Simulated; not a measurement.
Consider 1 ML Cr on Cu(001), 1 substrate layers.

The cell holds 4 atoms: 2 Cu and 2 Cr. Its edges and angles: a = 5.112 Å, b = 3.615 Å, c = 15.810 Å, α = 90.0°, β = 90.0°, γ = 45.0°. pseudomorphic film on a typed substrate lattice, hard-sphere layer spacings, unrelaxed, 14 A of vacuum. Vacuum lies along c.

```
Cu Cr
1.0
     5.11238    0.00000    0.00000
     2.55619    2.55619    0.00000
     0.00000    0.00000   15.81019
Cu Cr
2 2
Direct
  0.00000 0.00000 0.44275
  0.50000 0.00000 0.44275
  0.00000 0.50000 0.55725
  0.50000 0.50000 0.55725
```

Level of theory: PBE; plane-wave spin-polarised DFT, collinear, PAW, exchange couplings from one run's states; PAW set soft_1. Settings: cutoff 420 eV, 7×14×1 k-mesh, Fermi-Dirac occupations, smearing width 0.15 eV, search for lower states off, 10×20×1 mesh for the sums, bands up to c66, PAW set soft 1, starting moments 0 0 2.9 -2.9 μB. Functional: PBE. Couplings at constrained moments. The program's own search for lower states was off in the run that this rests on.

Adiabatic magnons with no anisotropy gap and no damping.

Predict the magnon branches.

Without anisotropy a common turn of all spins costs nothing, so the lowest branch starts at zero at Γ. It rises linearly in q, as in an antiferromagnet. On this path the spectrum ends at 345 meV (at X). No branch goes negative on this path.

The magnon branches at the labelled points (meV):

| point | branch 1 | branch 2 |
| --- | --- | --- |
| Γ | 0.0 | 0.0 |
| 0.55 of the way | 266.9 | 266.9 |
| X | 345.1 | 345.1 |
| 0.55 of the way | 250.3 | 250.3 |
| M | 184.1 | 184.1 |
| 0.45 of the way | 244.3 | 244.3 |
| Γ | 0.0 | 0.0 |

The magnon branches as a text plot (rows in meV):

```
  337.9 |             *******
  323.5 |
  309.2 |           **       **
  294.8 |          *           *
  280.4 |                       **
  266.0 |        **
  251.6 |                         *
  237.3 |       *                                *******
  222.9 |                          **          **       **
  208.5 |                            *       **
  194.1 |     **                      ***  **             **
  179.7 |                                **
  165.4 |
  151.0 |    *
  136.6 |                                                   **
  122.2 |
  107.8 |  **
   93.5 |
   79.1 |
   64.7 |                                                     **
   50.3 | *
   35.9 |
   21.6 |
    7.2 |*                                                      *
         Γ               X               M                      Γ
```

[Logs and program files are shortened in this print: banners, set-up blocks, solver, clock and traceback lines can be left out without a mark of their own.]

Run time: 3.9 min on 4 threads of Arm Neoverse V2, shared host (SCF, exchange couplings and bands, from a saved state, PBE, spin-polarised, CrCu, 4 atoms, k-mesh 7×14×1, cutoff 420 eV). The earlier runs whose files it reads are not counted.

[Logs are printed without paths, hosts, clocks, repeated set-up lines and the standing remarks that a program may print on its own settings, such as how far it seeks lower states.]

[Hosts, paths, dates, database ids (printed as entryN), source tags and the programs' standing remarks are cut or masked in the printed files.]

[Where a cell is said to come from a database of computed structures, the database is the Materials Project.]
